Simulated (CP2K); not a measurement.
The C K edge of cyanoketene was computed by TDDFT (CP2K XAS_TDP, aug-cc-pVDZ, TDA) at these levels: PBEh(45%), PBEh(45%) + GW2X and PBEh(60%). The first three lines of C2 (bonded to C and N) with a strength over 0.0015, energy in eV and strength:

| run | first | second | third |
| --- | --- | --- | --- |
| 1 | 286.42 (0.057) | 286.74 (0.059) | 288.69 (0.014) |
| 2 | 288.95 (0.040) | 289.31 (0.045) | 290.24 (0.019) |
| 3 | 282.42 (0.041) | 282.78 (0.046) | 283.71 (0.019) |

**Question.** Which run is which?

Run 1: PBEh(60%) (60 % exact exchange). Run 2: PBEh(45%) + GW2X (45 % exact exchange). Run 3: PBEh(45%) (45 % exact exchange). Self-interaction lifts the core level, so the uncorrected lines rise with the share of exact exchange. The GW2X run keeps the spacings of its parent: 0.36 eV between the first two lines in run 2, 0.36 eV in run 3. Its shift is +6.53 eV, since the Kohn–Sham level at this share of exchange lies that far above the quasiparticle level.

What the underlying runs cost (CP2K, core-level spectrum, C3HNO, 6 atoms, basis aug-cc-pVDZ), all on 2 threads of Arm Neoverse V1, shared host:

| level | runs | wall time |
| --- | --- | --- |
| PBEh(45%), all-electron | 2 | 23 to 24 s each |
| PBEh(60%), all-electron | 1 | 67 s |

[Hosts, paths, dates, database ids (printed as entryN), source tags and the programs' standing remarks are cut or masked in the printed files.]
